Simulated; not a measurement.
# 1T-PtSSe bilayer (like faces together) in a perpendicular field

Wanted: the out-of-plane response of the 1T-PtSSe bilayer (like faces together). A positive field points along +c.

Calculated with an electronic-structure code; plane-wave DFT, PBE-D3(BJ), built-in PAW.

### Step 1. Set-up

The cell holds 6 atoms: 2 Se, 2 Pt and 2 S. Its edges and angles: a = 3.660 Å, b = 3.660 Å, c = 45.445 Å, α = 90.0°, β = 90.0°, γ = 120.0°. Regions: layer 1: 1T-PtSSe, 3 atoms (1 Se, 1 Pt and 1 S); layer 2: 1T-PtSSe, 3 atoms (1 Se, 1 Pt and 1 S). Vacuum lies along c.

### Step 2. Relaxation

The starting cell is a guess, so the in-plane lattice and the atoms are relaxed first, with the slab cut off from its images along the normal.

input.yaml reads:

```yaml
crystal:
  lattice:
    - [3.66, 0.0, 0.0]
    - [-1.83, 3.1696529779, 0.0]
    - [0.0, 0.0, 45.4448152924]
  atoms:
    - { symbol: Se, position: [0.6666666667, 0.3333333333, 0.4202899688] }
    - { symbol: Pt, position: [0.0, 0.0, 0.4473113231] }
    - { symbol: S, position: [0.3333333333, 0.6666666667, 0.4669929344] }
    - { symbol: Se, position: [0.0, 0.0, 0.5797100312] }
    - { symbol: Pt, position: [0.3333333333, 0.6666666667, 0.5526886769] }
    - { symbol: S, position: [0.6666666667, 0.3333333333, 0.5330070656] }
  periodic: [true, true, false]
kpoints:
  mp_grid: { grid: [12, 12, 1] }
hamiltonian:
  xc: pbe
  dispersion: d3bj
scf:
  occupations: { method: fermi_dirac, width: 0.05 }
  convergence: { dr2_threshold: 1.0e-09 }
relax:
  f_tol: 0.004
  max_steps: 90
  cell: {}
output:
  write_potential: true
  write_density: true
  volumetric_format: npy
```

On the command line:

```
$ dft run input.yaml --threads 4 --pin off --max-ram 6144MiB --backend cpu --events-out ev --progress --plain --runs-dir out
```

Numbers of over 12 decimals in the logs are rounded to 6 here.

Log:

```text
Warning: relax.cell: scf.convergence.dr2_threshold = 1e-9 eV is looser than the 2.01759575945e-10 eV advised for a relaxation that steers and ends on the stress (1e-10 eV for each atom of the cell: 6, times the square of relax.cell.stress_2d_tol = 0.05 N/m over 17.2 Å (the atoms' height at the walk's start and 5 Å past either face), 2.899e-2 GPa, over a crystal's default 0.05). What an SCF threshold leaves in a stress goes as its square root, and in the free energy as the threshold itself, and one threshold admits the most on a small cell: [figures from the program's tests cut] Set scf.convergence.dr2_threshold to 2.01759575945e-10 eV or tighter. [rest of the remark cut]
Engine: dft, x86_64-unknown-linux-gnu
Pseudopotentials: kind: paw
Pseudopotential: Se, paw, valence charge 16, recommended cutoff 420 eV (normal), Se.paw
Pseudopotential: Pt, paw, valence charge 18, recommended cutoff 420 eV (normal), Pt.paw
Pseudopotential: S, paw, valence charge 6, recommended cutoff 420 eV (normal), S.paw
Functional definition: PBE
  parameter kappa = 0.804
  parameter beta = 0.066725
  exchange = pbe_x(kappa = kappa, mu = beta*pi^2/3)
  correlation = pbe_c(beta = beta)
Crystal: 6 atoms, lattice volume = 527.202 Å³
Basis set: ecut = 420 eV, 10219 PW (Γ), exchange–correlation on 50×50×640 points (8 copies of the dense FFT grid, shifted against one another)
Bands: 48, of which v1, the nominal top of the filled ones, is band 40 counted from 1 (39 counted from 0)
Symmetry: 6 space group operations
Space group: P3m1 (ITA 156), of the structure as read, at distance tolerance 8.1e-5 Å
k-points: 19 of 144 (time reversal used)
Non-local potential: Se, projectors of the file, l = 0: 2, l = 1: 2, l = 2: 3, l = 3: 1
Non-local potential: Pt, projectors of the file, l = 0: 3, l = 1: 2, l = 2: 2, l = 3: 1
Non-local potential: S, projectors of the file, l = 0: 2, l = 1: 2, l = 2: 2
PAW form: soft (Blöchl's): semilocal exchange-correlation on the pseudo side does not see the compensation charge
PAW one-centre angular grid: Se, 590 points (default); XC on 64 Gauss nodes
PAW one-centre angular grid: Pt, 590 points (default); XC on 64 Gauss nodes
PAW one-centre angular grid: S, 110 points (default); XC on 64 Gauss nodes
Initial density: superposition of atomic densities (neutral atoms: chi_scale 0, normalization atom), corrected by the library's trained network
Initial wavefunctions: pseudopotential atomic-orbital guess
Functional: x = pbe(κ = 0.804, μ = 0.219515), c = pbe(β = 0.066725)
SCF iter   1: F=—  HF=-37791.353774 eV  |F-HF|=—  |Δ(HF+E_count)|=         —  Δρ=2.28e-3  dr2=5.22e-2  ethr=1.77e-3  ⟨swp⟩=17.2  Hψ=6227  notcnv=0
preconditioner: auto → Resta (q_TF=auto, 1.993 Å⁻¹)  ε∞=2.2  [insulator: Δε(μ)=0.779 eV  Ē_g=9.713 eV  σ=0.050 eV  W_gap=1.00  n_scr=46 (ndim 8)  ℏωp=10.7 eV  f_vac=0.760  D(μ)=0.00/eV (n_scr^D=0)  ε∞_Penn≈2.2  vacuum switching on, ρ_ref=6.8e-3 e/Å³]
SCF iter   2: F=—  HF=-37791.350452 eV  |F-HF|=—  |Δ(HF+E_count)|=   3.32e-3  Δρ=1.36e-3  dr2=3.39e-2  ethr=6.52e-5  ⟨swp⟩=3.6  Hψ=2255  notcnv=0  defer=37
SCF iter   3: F=—  HF=-37791.348439 eV  |F-HF|=—  |Δ(HF+E_count)|=   2.01e-3  Δρ=7.89e-4  dr2=1.35e-2  ethr=4.23e-5  ⟨swp⟩=2.9  Hψ=1486  notcnv=0  defer=37
SCF iter   4: F=—  HF=-37791.347480 eV  |F-HF|=—  |Δ(HF+E_count)|=   9.59e-4  Δρ=3.80e-4  dr2=2.10e-3  ethr=1.69e-5  ⟨swp⟩=2.4  Hψ=1251  notcnv=0  defer=37
SCF iter   5: F=—  HF=-37791.347494 eV  |F-HF|=—  |Δ(HF+E_count)|=   1.44e-5  Δρ=1.55e-4  dr2=5.74e-4  ethr=2.62e-6  ⟨swp⟩=3.2  Hψ=1576  notcnv=0  defer=37
SCF iter   6: F=—  HF=-37791.347483 eV  |F-HF|=—  |Δ(HF+E_count)|=   1.15e-5  Δρ=5.52e-5  dr2=2.35e-5  ethr=7.17e-7  ⟨swp⟩=2.6  Hψ=1357  notcnv=0  defer=37
SCF iter   7: F=—  HF=-37791.347431 eV  |F-HF|=—  |Δ(HF+E_count)|=   5.14e-5  Δρ=2.81e-5  dr2=3.25e-6  ethr=2.94e-8  ⟨swp⟩=3.2  Hψ=1780  notcnv=0  defer=37
SCF iter   8: F=—  HF=-37791.347552 eV  |F-HF|=—  |Δ(HF+E_count)|=   1.20e-4  Δρ=1.07e-5  dr2=1.39e-6  ethr=4.06e-9  ⟨swp⟩=3.0  Hψ=1878  notcnv=0  defer=37
SCF iter   9: F=—  HF=-37791.347552 eV  |F-HF|=—  |Δ(HF+E_count)|=   1.79e-7  Δρ=4.08e-6  dr2=1.69e-7  ethr=1.74e-9  ⟨swp⟩=3.6  Hψ=1934  notcnv=0  defer=37
SCF iter  10: F=—  HF=-37791.347552 eV  |F-HF|=—  |Δ(HF+E_count)|=   2.34e-8  Δρ=3.47e-6  dr2=1.02e-7  ethr=2.11e-10  ⟨swp⟩=2.9  Hψ=1836  notcnv=0  defer=37
SCF iter  11: F=—  HF=-37791.347552 eV  |F-HF|=—  |Δ(HF+E_count)|=   2.26e-9  Δρ=6.85e-7  dr2=3.54e-9  ethr=1.27e-10  ⟨swp⟩=2.8  Hψ=1490  notcnv=0  defer=37
SCF iter  12: F=-37791.347552 eV  HF=-37791.347552 eV  |F-HF|=2.15e-9  |Δ(HF+E_count)|=   5.76e-9  Δρ=2.72e-7  dr2=4.66e-10  ethr=1.25e-12  ⟨swp⟩=12.3  Hψ=7305  notcnv=0
SCF 1 converged in 12 iterations: F = -37791.347552 eV  dr2 = 4.66e-10
  greatest PAW one-centre occupation: 1.000 electrons in one spin orbital (limit 2), on the Pt atom at site 1 (counted from 0), in its partial waves of l = 0
relax step   1: F+E_penalty+E_count = -37791.34755155 eV  Δ(F+E_penalty+E_count) = +0.000e0 eV  max|allowed force component| = 3.617e0 eV/Å  Δτ_max = 0.0000 Å  P = +15.493 N/m  Ω = 527.202 Å³  fix = [c, alpha, beta]  reactions: c +0.000 N/m  (12 SCF iters, accepted)
Crystal: 6 atoms, lattice volume = 531.318 Å³
Basis set: ecut = 420 eV, 10351 PW (Γ), exchange–correlation on 50×50×640 points (8 copies of the dense FFT grid, shifted against one another)
Initial density: handed on by an earlier stage of this run
Initial wavefunctions: those handed on with the density
iter 1 solved again at ethr=2.86e-4 eV; its pass at ethr=3.10e-3 eV (dr2=2.29e-1 eV) is discarded
SCF iter   1: F=—  HF=-37792.553083 eV  |F-HF|=—  |Δ(HF+E_count)|=         —  Δρ=7.47e-3  dr2=2.31e-1  ethr=2.86e-4  ⟨swp⟩=2.7  Hψ=5791  notcnv=0
preconditioner: auto → Resta (q_TF=auto, 1.990 Å⁻¹)  ε∞=2.4  [insulator: Δε(μ)=0.477 eV  Ē_g=9.077 eV  σ=0.050 eV  W_gap=0.98  n_scr=46 (ndim 8)  ℏωp=10.7 eV  f_vac=0.755  D(μ)=0.03/eV (n_scr^D=0)  ε∞_Penn≈2.4  vacuum switching on, ρ_ref=6.0e-3 e/Å³]
SCF iter   2: F=—  HF=-37792.544184 eV  |F-HF|=—  |Δ(HF+E_count)|=   8.90e-3  Δρ=4.60e-3  dr2=3.09e-1  ethr=2.86e-4  ⟨swp⟩=4.5  Hψ=1724  notcnv=0  defer=1
SCF iter   3: F=—  HF=-37792.520248 eV  |F-HF|=—  |Δ(HF+E_count)|=   2.39e-2  Δρ=3.03e-3  dr2=6.71e-2  ethr=2.86e-4  ⟨swp⟩=4.1  Hψ=1507  notcnv=0  defer=17
SCF iter   4: F=—  HF=-37792.516894 eV  |F-HF|=—  |Δ(HF+E_count)|=   3.35e-3  Δρ=1.48e-3  dr2=1.22e-2  ethr=8.39e-5  ⟨swp⟩=2.2  Hψ=1417  notcnv=0  defer=24
SCF iter   5: F=—  HF=-37792.515853 eV  |F-HF|=—  |Δ(HF+E_count)|=   1.04e-3  Δρ=5.28e-4  dr2=1.31e-3  ethr=1.53e-5  ⟨swp⟩=2.6  Hψ=1603  notcnv=0  defer=25
[...]
SCF iter  11: F=—  HF=-37792.565115 eV  |F-HF|=—  |Δ(HF+E_count)|=   8.48e-9  Δρ=1.54e-6  dr2=2.35e-8  ethr=1.85e-10  ⟨swp⟩=2.7  Hψ=1422  notcnv=0  defer=2
SCF iter  12: F=—  HF=-37792.565115 eV  |F-HF|=—  |Δ(HF+E_count)|=   3.19e-9  Δρ=8.22e-7  dr2=7.60e-9  ethr=2.94e-11  ⟨swp⟩=3.0  Hψ=1542  notcnv=0  defer=2
SCF iter  13: F=-37792.565115 eV  HF=-37792.565115 eV  |F-HF|=2.69e-10  |Δ(HF+E_count)|=   1.17e-9  Δρ=3.43e-7  dr2=4.91e-10  ethr=1.25e-12  ⟨swp⟩=9.5  Hψ=7111  notcnv=0
SCF 3 converged in 13 iterations: F = -37792.565115 eV  dr2 = 4.91e-10
relax step   3: F+E_penalty+E_count = -37792.56511508 eV  Δ(F+E_penalty+E_count) = -4.917e-2 eV  max|allowed force component| = 5.898e-2 eV/Å  Δτ_max = 0.0721 Å  P = -0.302 N/m  Ω = 518.881 Å³  energy of the carried Pulay correction = +4.398e-4 eV  fix = [c, alpha, beta]  reactions: c -0.000 N/m  (13 SCF iters, accepted)
[...]
relax step   4: F+E_penalty+E_count = -37792.56551825 eV  Δ(F+E_penalty+E_count) = -4.032e-4 eV  max|allowed force component| = 3.208e-2 eV/Å  Δτ_max = 0.0552 Å  P = -0.242 N/m  Ω = 518.406 Å³  energy of the carried Pulay correction = +4.651e-4 eV  fix = [c, alpha, beta]  reactions: c -0.000 N/m  (13 SCF iters, accepted)
[...]
relax step   5: F+E_penalty+E_count = -37792.56597595 eV  Δ(F+E_penalty+E_count) = -4.577e-4 eV  max|allowed force component| = 7.964e-2 eV/Å  Δτ_max = 0.0312 Å  P = +0.329 N/m  Ω = 517.850 Å³  energy of the carried Pulay correction = +4.948e-4 eV  fix = [c, alpha, beta]  reactions: c +0.000 N/m  (11 SCF iters, accepted)
[...]
relax step   6: F+E_penalty+E_count = -37792.56651703 eV  Δ(F+E_penalty+E_count) = -5.411e-4 eV  max|allowed force component| = 8.840e-3 eV/Å  Δτ_max = 0.0042 Å  P = -0.003 N/m  Ω = 518.290 Å³  energy of the carried Pulay correction = +4.713e-4 eV  fix = [c, alpha, beta]  reactions: c -0.000 N/m  (10 SCF iters, accepted)
[...]
relax step   7: F+E_penalty+E_count = -37792.56652520 eV  Δ(F+E_penalty+E_count) = -8.171e-6 eV  max|allowed force component| = 2.125e-4 eV/Å  Δτ_max = 0.0011 Å  P = +0.002 N/m  Ω = 518.237 Å³  energy of the carried Pulay correction = +4.741e-4 eV  fix = [c, alpha, beta]  reactions: c +0.000 N/m  (9 SCF iters, accepted)
Initial wavefunctions: pseudopotential atomic-orbital guess (no wavefunctions were taken with the density)
iter 1 solved again at ethr=5.13e-7 eV; its pass at ethr=3.10e-3 eV (dr2=4.10e-4 eV) is discarded
SCF iter   1: F=—  HF=-37792.565906 eV  |F-HF|=—  |Δ(HF+E_count)|=         —  Δρ=1.47e-5  dr2=1.91e-7  ethr=5.13e-7  ⟨swp⟩=5.1  Hψ=9056  notcnv=0
eigensolver tolerance schedule: the retry pair's looser diagonalisation over-reported the residual by 2143.30 of it (diagonalisation noise at 0.55 of the residual, at the tolerance the schedule requests for it); recorded, not acted on — ethr = c·dr2/N_el stays at c = 1.0e-1
SCF iter   2: F=—  HF=-37792.566130 eV  |F-HF|=—  |Δ(HF+E_count)|=   2.25e-4  Δρ=7.87e-6  dr2=5.41e-8  ethr=2.39e-10  ⟨swp⟩=5.0  Hψ=3170  notcnv=0
SCF iter   3: F=—  HF=-37792.566130 eV  |F-HF|=—  |Δ(HF+E_count)|=   3.13e-8  Δρ=1.68e-6  dr2=8.42e-8  ethr=6.76e-11  ⟨swp⟩=2.8  Hψ=1814  notcnv=0
SCF iter   4: F=—  HF=-37792.566130 eV  |F-HF|=—  |Δ(HF+E_count)|=   1.84e-9  Δρ=1.40e-6  dr2=1.03e-7  ethr=6.76e-11  ⟨swp⟩=2.8  Hψ=1432  notcnv=0
SCF iter   5: F=—  HF=-37792.566130 eV  |F-HF|=—  |Δ(HF+E_count)|=   5.29e-9  Δρ=6.19e-7  dr2=1.50e-8  ethr=6.76e-11  ⟨swp⟩=2.1  Hψ=1362  notcnv=0
SCF iter   6: F=-37792.566130 eV  HF=-37792.566130 eV  |F-HF|=4.29e-10  |Δ(HF+E_count)|=   1.03e-9  Δρ=2.31e-7  dr2=5.86e-10  ethr=1.25e-12  ⟨swp⟩=14.9  Hψ=7590  notcnv=0
SCF 8 converged in 6 iterations: F = -37792.566130 eV  dr2 = 5.86e-10
relax step   8: F+E_penalty+E_count = -37792.56613010 eV  Δ(F+E_penalty+E_count) = +3.951e-4 eV  max|allowed force component| = 3.009e-4 eV/Å  Δτ_max = 0.0000 Å  P = -0.004 N/m  Ω = 518.237 Å³  fix = [c, alpha, beta]  reactions: c -0.000 N/m  stress off target by 3.58e-3 N/m on what of the cell is left free  SCF on the basis re-selected at this cell (its energy is not comparable with the rows above)  (6 SCF iters)
basis re-selected at this cell: Δ(F+E_penalty+E_count) = +3.951e-4 eV, ΔP = -0.006 N/m vs the last step (what re-selecting the basis moved, of the pressure what is left beyond the Pulay correction that the steps carried, after the strain that the cell walked since its last selection, with what the two solves' SCF thresholds leave and, on support functions, any second-order correction that the steps lacked; it is no m [...]
WARN: The output density's exchange-correlation potential varies sharply where the density is thin. Do not read a vacuum level from v_tot or v_xc, or from such a field of the output density. On a cell that repeats whose density bears no net charge and no dipole along the vacuum's axis use v_es (v_loc + v_h of the components); under efield.dipole_correction with no amplitude use v_es + v_field, which holds any externa [...]
SCF converged after 6 iterations
Free energy (F): -37792.566130 eV
Harris-Foulkes:  -37792.566130 eV  (|F-HF|=4.29e-10)
Internal energy: -37792.565955 eV  (E = F + TS)
E sigma→0 (E₀):  -37792.566042 eV
Entropy (-TS):   -0.000175 eV (-0.029 meV/atom)
Fermi energy:    -4.569977 eV
--- Per-component energies (eV) ---
  E_band       = -2632.892548
  E_kinetic    = 1723.712866
  E_local      = -411152.603486  (includes V_loc(G=0)·N_el)
  E_nonlocal   = -735.682360
  E_hartree    = 204329.266604
  E_xc         = -925.915849
  E_vxc        = -976.573755  (∫ρ·V_xc dr)
  E_paw        = -23931.388438  (= ΣΔE_a)
  E_vpaw       = -150.279601  (= ΣTr[D̂ρ^β])
  E_aug_tail   = -0.000784  (compensation charges beyond the density's cutoff)
  E_ewald      = 192902.189813
  E_disp       = -2.144321  (pairwise vdW)
  E_smearing   = -0.000175  (= −TS)
  E_closure    = 0.000000  (closes the sum)
  Σ components = -37792.566130   (vs F -37792.566130, Δ=0.00e0)
--- Forces (eV/Å), atoms counted from 1 ---
  atom   1  Se    -0.00000000     0.00000000     0.00011872
  atom   2  Pt     0.00000000    -0.00000000    -0.00013347
  atom   3  S      0.00000000    -0.00000000     0.00024707
  atom   4  Se     0.00000000     0.00000000    -0.00013374
  atom   5  Pt     0.00000000    -0.00000000     0.00020208
  atom   6  S      0.00000000    -0.00000000    -0.00030096
  max |Σ_I F_I| component: 2.89e-7 eV/Å
--- 2D stress c σ (N/m, compression-positive) ---
       -0.003582       0.000000      -0.000000
       -0.000000      -0.003582       0.000000
       -0.000000       0.000000      -0.000000
  P = ½ c Tr σ = -0.0036 N/m
--- Band table (eV; the first three rows and the last of 19) ---
  k-point 0: bands = [... 36 lower, -5.8929, -5.6818, -5.6818, -5.2729, -2.6848, -2.6848, -2.4452, -2.4452, ... 4 higher]
  k-point 1: bands = [... 36 lower, -5.8730, -5.7657, -5.6570, -4.9685, -3.1519, -2.8936, -2.8136, -2.5481, ... 4 higher]
  k-point 2: bands = [... 36 lower, -5.9066, -5.8987, -5.6770, -5.0135, -3.8142, -3.5876, -3.0452, -2.7449, ... 4 higher]
  k-point 18: bands = [... 36 lower, -6.6823, -6.6788, -6.3921, -6.2418, -4.1365, -3.9092, -3.5237, -3.1351, ... 4 higher]
  the weakly bound empty levels are not read free of the cell's end (no_gap_told)
--- Relaxed structure (7 steps of the walk, 7 accepted, 1 SCFs on fresh bases) ---
  F+E_penalty+E_count = -37792.56613010 eV   max|allowed force component| = 3.009e-4 eV/Å   (the final SCF, on the basis selected at the relaxed cell)
  cell:  # Å, volume = 518.2371 Å³
    - [3.628748, -2.313143534668769e-18, 0]
    - [-1.814374, 3.142588, 0]
    - [0, 0, 45.4448152924]
  atoms:
    - { symbol: Se, position: [0.666667, 0.333333, 0.415353] }
    - { symbol: Pt, position: [0, 0, 0.445145] }
    - { symbol: S, position: [0.333333, 0.666667, 0.471587] }
    - { symbol: Se, position: [0, 0, 0.584681] }
    - { symbol: Pt, position: [0.333333, 0.666667, 0.554919] }
    - { symbol: S, position: [0.666667, 0.333333, 0.528316] }
```

Elapsed: 1.7 min, on 4 threads of Intel Xeon Platinum 8175M at 2.50GHz (Skylake/Cascade Lake), shared host; peak memory 1.2 GiB.

Step by step:

```csv
step,energy less that of the first step (eV),largest force component (eV/Å),volume (Å³)
1,0.0000,3.6171,527.20
2,-1.1684,0.5593,531.32
3,-1.2176,0.0590,518.88
4,-1.2180,0.0321,518.41
5,-1.2184,0.0796,517.85
6,-1.2190,0.0088,518.29
7,-1.2190,0.0002,518.24
8*,-1.2186,0.0003,518.24
```

Relaxation steps marked * repeat the geometry before them on a plane-wave basis chosen anew for their cell, so energy and pressure can jump there.

The run keeps the 6 symmetry operations that it works with, so distortions that break them were not tested.

| cell as run | before | after | change |
| --- | --- | --- | --- |
| a (Å) | 3.660 | 3.629 | -0.9 % |
| b (Å) | 3.660 | 3.629 | -0.9 % |

The atoms that moved most (Å, along periodic axes as changes of fractional coordinates times the final cell, across vacuum about the mean position):

```csv
atom,dx,dy,dz,length
Se4,0.000,0.000,0.226,0.226
Se1,0.000,0.000,-0.224,0.224
S6,0.000,0.000,-0.213,0.213
S3,0.000,0.000,0.209,0.209
Pt5,0.000,0.000,0.101,0.101
Pt2,0.000,0.000,-0.098,0.098
```

The relaxed structure:

```xyz
6
Lattice="3.6287 0.0000 0.0000 -1.8144 3.1426 0.0000 0.0000 0.0000 45.4448" Properties=species:S:1:pos:R:3
Se    1.8144    1.0475   18.8757
Pt    0.0000    0.0000   20.2295
S     0.0000    2.0951   21.4312
Se    0.0000    0.0000   26.5707
Pt    0.0000    2.0951   25.2182
S     1.8144    1.0475   24.0092
```

This step gave:

| Quantity | Value |
| --- | --- |
| energy at zero smearing | -37792.5660 eV |

The lattice constant a goes from 3.660 to 3.629 Å.

[end of part 1 of 3]

[Logs are printed without paths, hosts, clocks, repeated set-up lines and the standing remarks that a program may print on its own settings, such as how far it seeks lower states.]

[Hosts, paths, dates, database ids (printed as entryN), source tags and the programs' standing remarks are cut or masked in the printed files.]

[Maps of the electrostatic potential energy from the program leave out the sawtooth potential of an applied field or a dipole correction, so their vacuum need not be flat; planar profiles and work functions include it.]
